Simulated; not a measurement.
# 1T-MgBr2 antidot lattice, bare edges (29 atoms): support functions against a reference, part 2 of 3

Wanted: errors and times of a linear-scaling basis for 1T-MgBr2 antidot lattice, bare edges (29 atoms). A setting counts as converged where the r.m.s. difference of forces stays under 1 % of the r.m.s. force.

Kohn-Sham DFT, PBE, PAW (set soft_2), plane waves.

The cell: 11 Mg and 18 Br. Beside vacuum, support functions can miss their usual error bounds without a warning. The main run has no spin polarisation. The Brillouin zone is sampled at Γ only, in a cell whose shortest periodic width is 11 Å.

So far. Step 4 (Support functions low): Forces differ from the reference by 0.46 meV/Å r.m.s., 0.25 % of their size, well within a tolerance of 1 %; the energy by -0.67 meV/atom. It took 44 s and 12 cycles; the reference's time can't be set against it, since the two runs asked for unlike analyses. Step 5 (Support functions medium, spacing 0.411 Å): Forces differ from the reference by 81 meV/Å r.m.s., 44 % of their size, far over a tolerance of 1 %; the energy by +0.98 meV/atom.

### Step 6. Support functions medium, spacing 0.343 Å

Level of this step: Kohn-Sham DFT, PBE, PAW (set soft_2), localised support functions (medium).

The grid spacing sets how fine a wave the support functions can hold.

Contents of input.yaml:

```yaml
crystal:
  lattice:
    - [11.46, 0.0, 0.0]
    - [0.0, 13.23287, 0.0]
    - [0.0, 0.0, 15.0]
  atoms:
    [... the 29 atom lines of step 2 ...]
kpoints:
  mp_grid: { grid: [1, 1, 1] }
hamiltonian:
  xc: pbe
scf:
  occupations: { method: gaussian, width: 0.025 }
  eigensolver: { kind: { support_functions: { accuracy: medium, spacing: 0.343 } } }
  mixing: { beta: 0.4 }
  max_iter: 150
output:
  forces: true
```

On the command line:

```sh
> dft run input.yaml --threads 4 --pin off --max-ram 8192MiB --backend cpu --events-out ev --progress --plain --runs-dir out
```

Numbers of over 12 decimals in the logs are rounded to 6 here.

Output:

```text
[...]
Crystal: 29 atoms, lattice volume = 2274.730 Å³
Basis set: ecut = 420 eV, 44577 PW (Γ), exchange–correlation on 160×180×216 points (8 copies of the dense FFT grid, shifted against one another)
Bands: 142, of which v1, the nominal top of the filled ones, is band 118 counted from 1 (117 counted from 0)
Symmetry: 1 space group operations
k-points: 1
[...]
SCF iter   1: F=—  HF=-71285.743211 eV  |F-HF|=—  |Δ(HF+E_count)|=         —  Δρ=1.54e-2  dr2=1.38e1  ethr=1.00e-1
[...]
SCF iter  15: F=-71293.149832 eV  HF=-71293.149832 eV  |F-HF|=1.39e-7  |Δ(HF+E_count)|=   7.50e-7  Δρ=2.77e-6  dr2=4.06e-7  ethr=5.22e-10
SCF 1 converged in 15 iterations: F = -71293.150904 eV  dr2 = 4.06e-7
[...]
SCF converged after 15 iterations
[...]
Free energy (F): -71293.150904 eV
[...]
Internal energy: -71293.136208 eV  (E = F + TS)
E sigma→0 (E₀):  -71293.143556 eV
Entropy (-TS):   -0.014696 eV (-0.507 meV/atom)
Fermi energy:    -0.083858 eV
[...]
--- Forces (eV/Å), atoms counted from 1 ---
  atom   1  Mg    -0.01250064     0.03984773    -0.00346806
  atom   2  Br    -0.16125682     0.02467955     0.20045685
  atom   3  Br     0.07448995     0.01322260    -0.13309529
  atom   4  Mg     0.38891234     0.17357892    -0.05224128
  atom   5  Br    -0.10444374     0.03164174    -0.25540599
  atom   6  Mg     0.21538043     0.02800329     0.06555507
  atom   7  Br    -0.11139000    -0.14836536     0.33966117
  atom   8  Mg     0.46263090    -0.30451413     0.08017756
  atom   9  Br    -0.03748409    -0.04980485     0.17565791
  atom  10  Br    -0.15103221    -0.01206792    -0.29001441
  atom  11  Mg    -0.05373562     0.29172418    -0.02596088
  atom  12  Br     0.05521620    -0.16244634     0.29388232
  atom  13  Br     0.04553534     0.08768885    -0.11700408
  atom  14  Mg    -0.44734903     0.12710259     0.03820551
[...]
atom  28  Br     0.05209370    -0.06798583     0.13943838
  atom  29  Br     0.14998540    -0.11591273    -0.28617617
  max |Σ_I F_I| component: 3.17e-2 eV/Å
--- Band table (eV) ---
[...]
```

The job ended after 27 s (4 threads of Arm Neoverse V2, shared host; peak memory 1.7 GiB; 1.8 min of CPU time).

Forces differ from the reference by 3.6 meV/Å r.m.s., 2.0 % of their size, over a tolerance of 1 %; the energy by +7.6 meV/atom. It took 27 s and 15 cycles; the reference's time can't be set against it, since the two runs asked for unlike analyses. The setting is coarser than the default on purpose.

### Step 7. Support functions medium, spacing 0.297 Å

The grid spacing sets how fine a wave the support functions can hold.

input.yaml, the sections that differ from step 6:

```yaml
scf:
  occupations: { method: gaussian, width: 0.025 }
  eigensolver: { kind: { support_functions: { accuracy: medium, spacing: 0.297 } } }
  mixing: { beta: 0.4 }
  max_iter: 150
# crystal, kpoints, hamiltonian, output: as in step 6
```

Output:

```text
[...]
Crystal: 29 atoms, lattice volume = 2274.730 Å³
Basis set: ecut = 420 eV, 44577 PW (Γ), exchange–correlation on 160×180×216 points (8 copies of the dense FFT grid, shifted against one another)
Bands: 142, of which v1, the nominal top of the filled ones, is band 118 counted from 1 (117 counted from 0)
Symmetry: 1 space group operations
k-points: 1
[...]
SCF iter   1: F=—  HF=-71286.037988 eV  |F-HF|=—  |Δ(HF+E_count)|=         —  Δρ=1.54e-2  dr2=1.36e1  ethr=1.00e-1
[...]
SCF iter  15: F=-71293.359315 eV  HF=-71293.359315 eV  |F-HF|=1.23e-8  |Δ(HF+E_count)|=   1.87e-6  Δρ=1.79e-6  dr2=1.71e-7  ethr=9.74e-10
SCF 1 converged in 15 iterations: F = -71293.360347 eV  dr2 = 1.71e-7
[...]
SCF converged after 15 iterations
[...]
Free energy (F): -71293.360347 eV
[...]
Internal energy: -71293.345657 eV  (E = F + TS)
E sigma→0 (E₀):  -71293.353002 eV
Entropy (-TS):   -0.014690 eV (-0.507 meV/atom)
Fermi energy:    -0.083521 eV
[...]
--- Forces (eV/Å), atoms counted from 1 ---
  atom   1  Mg    -0.01718820     0.03964241    -0.00336696
  atom   2  Br    -0.16135931     0.02368965     0.20260011
  atom   3  Br     0.07345107     0.01371663    -0.13528411
  atom   4  Mg     0.39684625     0.17428813    -0.05950885
  atom   5  Br    -0.10464200     0.03106036    -0.25625525
  atom   6  Mg     0.20001369     0.02791756     0.06450514
  atom   7  Br    -0.11205942    -0.14866381     0.34046719
  atom   8  Mg     0.47168802    -0.30501632     0.08301426
  atom   9  Br    -0.03728341    -0.05028628     0.17672001
  atom  10  Br    -0.15070368    -0.01075564    -0.29272620
  atom  11  Mg    -0.05294360     0.29103086    -0.03292878
  atom  12  Br     0.05471834    -0.16343657     0.29532412
  atom  13  Br     0.04469119     0.08929622    -0.11904861
  atom  14  Mg    -0.45751305     0.12748187     0.04229137
[...]
atom  28  Br     0.05210735    -0.06886256     0.14155391
  atom  29  Br     0.14989505    -0.11533142    -0.28901929
  max |Σ_I F_I| component: 1.89e-2 eV/Å
--- Band table (eV) ---
[...]
```

The job ended after 35 s (4 threads; peak memory 1.9 GiB).

Forces differ from the reference by 1.8 meV/Å r.m.s., 0.98 % of their size, within a tolerance of 1 %; the energy by +0.35 meV/atom. It took 35 s and 15 cycles; the reference's time can't be set against it, since the two runs asked for unlike analyses. The setting is coarser than the default on purpose.

### Step 8. Support functions medium, spacing 0.263 Å

The grid spacing sets how fine a wave the support functions can hold.

input.yaml, the sections that differ from step 7:

```yaml
scf:
  occupations: { method: gaussian, width: 0.025 }
  eigensolver: { kind: { support_functions: { accuracy: medium, spacing: 0.263 } } }
  mixing: { beta: 0.4 }
  max_iter: 150
# crystal, kpoints, hamiltonian, output: as in step 7
```

Output:

```text
[...]
Crystal: 29 atoms, lattice volume = 2274.730 Å³
Basis set: ecut = 420 eV, 44577 PW (Γ), exchange–correlation on 160×180×216 points (8 copies of the dense FFT grid, shifted against one another)
Bands: 142, of which v1, the nominal top of the filled ones, is band 118 counted from 1 (117 counted from 0)
Symmetry: 1 space group operations
k-points: 1
[...]
SCF iter   1: F=—  HF=-71286.168482 eV  |F-HF|=—  |Δ(HF+E_count)|=         —  Δρ=1.53e-2  dr2=1.37e1  ethr=1.00e-1
[...]
SCF iter  15: F=—  HF=-71293.388899 eV  |F-HF|=—  |Δ(HF+E_count)|=   7.36e-5  Δρ=3.60e-6  dr2=8.31e-7  ethr=7.10e-10  κ⁻¹=9.7e-6(r=7)
SCF iter  16: F=-71293.388900 eV  HF=-71293.388900 eV  |F-HF|=3.25e-8  |Δ(HF+E_count)|=   8.78e-7  Δρ=2.27e-6  dr2=3.65e-7  ethr=3.52e-10
SCF 1 converged in 16 iterations: F = -71293.389743 eV  dr2 = 3.65e-7
[...]
SCF converged after 16 iterations
[...]
Free energy (F): -71293.389743 eV
[...]
Internal energy: -71293.375048 eV  (E = F + TS)
E sigma→0 (E₀):  -71293.382396 eV
Entropy (-TS):   -0.014695 eV (-0.507 meV/atom)
Fermi energy:    -0.083322 eV
[...]
Σ components = -71293.389743   (vs F -71293.389743, Δ=0.00e0)
--- Forces (eV/Å), atoms counted from 1 ---
  atom   1  Mg    -0.01709569     0.04126838    -0.00343196
  atom   2  Br    -0.16126143     0.02277906     0.19946869
  atom   3  Br     0.07328957     0.01409411    -0.13214583
  atom   4  Mg     0.39661681     0.16986639    -0.06213062
[...]
atom  29  Br     0.14986969    -0.11443582    -0.28552379
  max |Σ_I F_I| component: 2.13e-3 eV/Å
--- Band table (eV) ---
[...]
```

Elapsed: 43 s, on 4 threads; peak memory 2.2 GiB.

Keys that differ from the reference: support_functions.accuracy = "medium", support_functions.spacing = 0.263, scf.max_iter = 150 and scf.mixing.beta = 0.4.

Forces differ from the reference by 0.64 meV/Å r.m.s., 0.35 % of their size, within a tolerance of 1 %; the energy by -0.66 meV/atom. It took 43 s and 16 cycles; the reference's time can't be set against it, since the two runs asked for unlike analyses.

### Step 9. A run with a doubtful setting

A doubtful change is made on purpose, to see how the program answers.

This step: Kohn-Sham DFT, PBE, PAW (set soft_2), plane waves.

input.yaml, the sections that differ from step 8:

```yaml
scf:
  occupations: { method: gaussian, width: 0.025 }
  max_iter: 75
total_charge: 0.5
# crystal, kpoints, hamiltonian, output: as in step 8
```

Output:

```text
[...]
Crystal: 29 atoms, lattice volume = 2274.730 Å³
Basis set: ecut = 420 eV, 44577 PW (Γ), exchange–correlation on 160×180×216 points (8 copies of the dense FFT grid, shifted against one another)
Bands: 147, of which v1, the nominal top of the filled ones, is band 118 counted from 1 (117 counted from 0)
Symmetry: 1 space group operations
[...]
k-points: 1
[...]
SCF iter   1: F=—  HF=-71293.396740 eV  |F-HF|=—  |Δ(HF+E_count)|=         —  Δρ=2.77e-3  dr2=6.68e-1  ethr=1.77e-3  ⟨swp⟩=10.0  Hψ=767  notcnv=0  defer=14
[...]
SCF iter   3: F=—  HF=-71293.246414 eV  |F-HF|=—  |Δ(HF+E_count)|=   5.24e-2  Δρ=1.25e-3  dr2=1.77e-1  ethr=1.91e-4  ⟨swp⟩=3.0  Hψ=187  notcnv=0  defer=13
automatic band count: iteration 3 solves 137 bands in place of 147: the levels show a gap, and the empty bands left out lie too high to hold charge; the band table lists the bands solved (type scf.n_extra_bands for more)
SCF iter   4: F=—  HF=-71293.244879 eV  |F-HF|=—  |Δ(HF+E_count)|=   1.53e-3  Δρ=9.33e-4  dr2=9.60e-2  ethr=7.53e-5  ⟨swp⟩=3.0  Hψ=186  notcnv=0  defer=13
[...]
SCF iter  29: F=-71293.241521 eV  HF=-71293.241521 eV  |F-HF|=3.75e-8  |Δ(HF+E_count)|=   1.67e-9  Δρ=7.13e-7  dr2=6.25e-8  ethr=4.25e-11  ⟨swp⟩=4.0  Hψ=369  notcnv=0
SCF 1 converged in 29 iterations: F = -71293.241521 eV  dr2 = 6.25e-8
[...]
SCF converged after 29 iterations
Free energy (F): -71293.241521 eV
[...]
Internal energy: -71293.225608 eV  (E = F + TS)
E sigma→0 (E₀):  -71293.233564 eV
Entropy (-TS):   -0.015913 eV (-0.549 meV/atom)
Fermi energy:    -0.434040 eV
[...]
--- Forces (eV/Å), atoms counted from 1 ---
  atom   1  Mg    -0.04308843     0.04191073    -0.00416238
  atom   2  Br    -0.10988634     0.07722634     0.18995901
  atom   3  Br     0.11284162     0.06213718    -0.11776439
  atom   4  Mg     0.27579663    -0.04291144    -0.06192009
  atom   5  Br     0.01651951     0.10057777    -0.16882201
  atom   6  Mg     0.00964900     0.03526197     0.06137322
  atom   7  Br     0.00401383    -0.21869754     0.26229266
  atom   8  Mg     0.34320790    -0.09644287     0.08005438
  atom   9  Br     0.00423182    -0.10177772     0.15880970
  atom  10  Br    -0.09758168    -0.06223294    -0.27987401
  atom  11  Mg    -0.05371803     0.30278047    -0.03500424
  atom  12  Br     0.05501596     0.00133508     0.19773130
  atom  13  Br     0.00436158     0.13999245    -0.10066963
  atom  14  Mg    -0.33664277    -0.08379462     0.04643792
[...]
atom  28  Br     0.05215080    -0.07992802     0.13528459
  atom  29  Br     0.09825713    -0.16715100    -0.27665748
  max |Σ_I F_I| component: 2.59e-5 eV/Å
```

It took 13 s on 4 threads; peak memory 1.5 GiB; 50 s of CPU time.

The SCF closed, but on a changed input, so its numbers are not taken as the system's.

The change made on purpose: total_charge = 0.5.

Against the plane-wave single point:

```
r.m.s. difference of force components : 79.43 meV/Å
longest difference of force vectors   : 248.9 meV/Å
force difference over r.m.s. force    : 43.16 %
```

### Step 10. Another setting: basis.ecutwfc = "29.4 Ry"

Changed here: basis.ecutwfc = "29.4 Ry".

input.yaml, the sections that differ from step 9:

```yaml
scf:
  occupations: { method: gaussian, width: 0.025 }
output:
  forces: true
  populations: true
  dos:
    method: { smearing: { sigma: 0.15 } }
    de: 0.1
    projected: { site_lists: { Br: [Br], Mg: [Mg] } }
  eigenvalues: true
basis:
  ecutwfc: "29.4 Ry"
# crystal, kpoints, hamiltonian: as in step 9
# total_charge: removed
```

Output:

```text
Warning: basis.ecutwfc = 400.007378 eV is below the records' recommended 420 eV, and the density's cutoff is lower with it unless basis.ecutrho_ratio is high enough to keep the records' density cutoff: compare with a run at a higher cutoff
[...]
Crystal: 29 atoms, lattice volume = 2274.730 Å³
Basis set: ecut = 400.007378 eV, 41363 PW (Γ), exchange–correlation on 150×180×200 points (8 copies of the dense FFT grid, shifted against one another)
Bands: 147, of which v1, the nominal top of the filled ones, is band 118 counted from 1 (117 counted from 0)
Symmetry: 1 space group operations
[...]
k-points: 1
[...]
SCF iter   1: F=—  HF=-71293.538994 eV  |F-HF|=—  |Δ(HF+E_count)|=         —  Δρ=2.41e-3  dr2=8.48e-1  ethr=1.77e-3  ⟨swp⟩=10.0  Hψ=766  notcnv=0  defer=12
[...]
SCF iter  17: F=—  HF=-71293.367465 eV  |F-HF|=—  |Δ(HF+E_count)|=   1.49e-8  Δρ=1.02e-6  dr2=1.34e-7  ethr=1.07e-10  ⟨swp⟩=2.0  Hψ=178  notcnv=0  defer=23
SCF iter  18: F=-71293.367465 eV  HF=-71293.367465 eV  |F-HF|=5.17e-8  |Δ(HF+E_count)|=   7.39e-9  Δρ=8.40e-7  dr2=8.63e-8  ethr=4.24e-11  ⟨swp⟩=22.0  Hψ=840  notcnv=0
SCF 1 converged in 18 iterations: F = -71293.367465 eV  dr2 = 8.63e-8
[...]
SCF converged after 18 iterations
Free energy (F): -71293.367465 eV
[...]
Internal energy: -71293.352776 eV  (E = F + TS)
E sigma→0 (E₀):  -71293.360121 eV
Entropy (-TS):   -0.014689 eV (-0.507 meV/atom)
Fermi energy:    -0.083143 eV
[...]
Σ components = -71293.367465   (vs F -71293.367465, Δ=0.00e0)
--- Forces (eV/Å), atoms counted from 1 ---
  atom   1  Mg    -0.01689692     0.04138375    -0.00334920
  atom   2  Br    -0.16148440     0.02240292     0.20080962
  atom   3  Br     0.07341012     0.01396504    -0.13366208
  atom   4  Mg     0.39712832     0.17013681    -0.06245423
[...]
atom  29  Br     0.14992378    -0.11425761    -0.28722337
  max |Σ_I F_I| component: 2.34e-5 eV/Å
--- Band table (eV) ---
[...]
--- Löwdin populations: 29 sites ---
  site symbol       q [e]
     0     Mg      8.5935
     1     Br      7.6287
     2     Br      7.6379
[...]
28     Br      7.6308
  spilling = 0.010098 (of n_electrons = 236.000000)
```

Run time: 11 s. Hardware: 4 threads; peak memory 1.4 GiB; 41 s of CPU time.

The program notes that the cutoff lies under the one recommended for these potentials.

Forces differ from the reference by 0.061 meV/Å r.m.s., 0.033 % of their size, well within a tolerance of 1 %; the energy by +0.10 meV/atom.

### Step 11. Cost against change

Each row is set against the plane-wave reference (Kohn-Sham DFT, PBE, PAW (set soft_2), plane waves; r.m.s. force component 0.184 eV/Å). Energies are set beside the reference only for runs with its functional, potentials and electron count. Times are for 4 threads of Arm Neoverse V2, shared host. The reference's time includes the DOS and grids, which some other runs skip.

```tsv
run	Δ force, r.m.s. (meV/Å)	share of r.m.s. force (%)	Δ energy (meV/atom)	cycles	time	host memory (GiB)
reference	-	-	-	20	13 s	1.5
support functions medium	0.355	0.193	-0.668	16	55 s	2.6
support functions low	0.456	0.248	-0.668	12	44 s	2.5
support functions medium, spacing 0.411 Å	80.8	43.9	0.976	16	25 s	1.5
support functions medium, spacing 0.343 Å	3.64	1.98	7.57	15	27 s	1.7
support functions medium, spacing 0.297 Å	1.80	0.981	0.349	15	35 s	1.9
support functions medium, spacing 0.263 Å	0.639	0.347	-0.665	16	43 s	2.2
basis.ecutwfc = "29.4 Ry"	0.061	0.0329	0.104	18	11 s	1.4
```

### Step 12. What the reference run shows

The comparisons rest on this run, so its electronic structure is set out here.

Neighbours are counted within 3.12 Å (Br-Mg).

Length of the force by element and coordination:

```tsv
element	coordination	atoms	mean length of the force (eV/Å)	spread	least	most
Br	all	18	0.289	0.109	0.0947	0.545
Mg	all	11	0.29	0.166	0.0448	0.567
Mg	4	6	0.401	0.131	0.213	0.567
Mg	6	5	0.158	0.0888	0.0448	0.306
```

Intrinsic-atomic-orbital charges by element and coordination:

```tsv
element	coordination	atoms	mean charge (e)	spread	least	most
Br	all	18	-0.731	0.0163	-0.750	-0.703
Mg	all	11	1.20	0.197	0.949	1.41
Mg	4	6	1.02	0.0708	0.949	1.13
Mg	6	5	1.40	0.0014	1.40	1.41
```

States in the cell by windows of 1 eV, zero at the Fermi level; the larger projections on atomic orbitals stand beside the total:

```tsv
from (eV)	to (eV)	total	Br p	Mg s
-14	-8	0.0	0.0	0.0
-8	-7	2.3	1.8	0.4
-7	-6	29.9	25.5	3.3
-6	-5	27.8	26.8	0.4
-5	-4	46.0	45.3	0.1
-4	-3	2.0	2.0	0.0
-3	-1	0.0	0.0	0.0
-1	0	3.4	0.6	2.1
0	1	6.5	1.0	3.9
1	2	7.3	0.8	2.8
2	3	19.2	1.8	4.7
```

The curve was stored every 0.10 eV, coarse against its broadening of 0.08 eV, so these counts are rough.

Between -26 and -14 eV lie 36 more states.

The stored curve holds about 147 of the 236 electrons; the rest, give or take the few that broadening carries across the Fermi level, lie in deeper levels below its range.

The levels nearest the highest filled one (over half full), pooled over k-points and spins:

```tsv
level less the highest filled one (eV)	occupation
-4.22	2
-4.13	2
-4.10	2
-3.92	2
-0.839	2
0	1.75
0.0404	0.253
0.568	0
0.881	0
1.22	0
1.58	0
1.65	0
```

Planar average of the electrostatic potential energy along the normal, with the Fermi level as zero, after a running mean with a triangular window 4 Å wide at its base:

```tsv
height (Å)	potential energy (eV)
0.0	3.44
0.4	3.44
0.8	3.44
1.2	3.44
1.7	3.44
2.1	3.43
2.5	3.43
2.9	3.40
3.3	3.31
3.9	2.81
4.3	1.95
4.7	0.72
5.1	-0.76
5.6	-2.42
6.0	-3.92
6.4	-4.88
6.8	-5.42
7.2	-5.82
7.6	-5.90
8.1	-5.57
8.5	-5.10
8.9	-4.32
9.3	-2.99
9.7	-1.32
10.1	0.23
10.6	1.56
11.0	2.57
11.5	3.25
11.9	3.39
12.4	3.43
12.8	3.44
13.2	3.44
13.6	3.44
14.0	3.44
14.4	3.44
14.9	3.44
```

[end of part 2 of 3]

[Logs are printed without paths, hosts, clocks, repeated set-up lines and the standing remarks that a program may print on its own settings, such as how far it seeks lower states.]

[Hosts, paths, dates, database ids (printed as entryN), source tags and the programs' standing remarks are cut or masked in the printed files.]
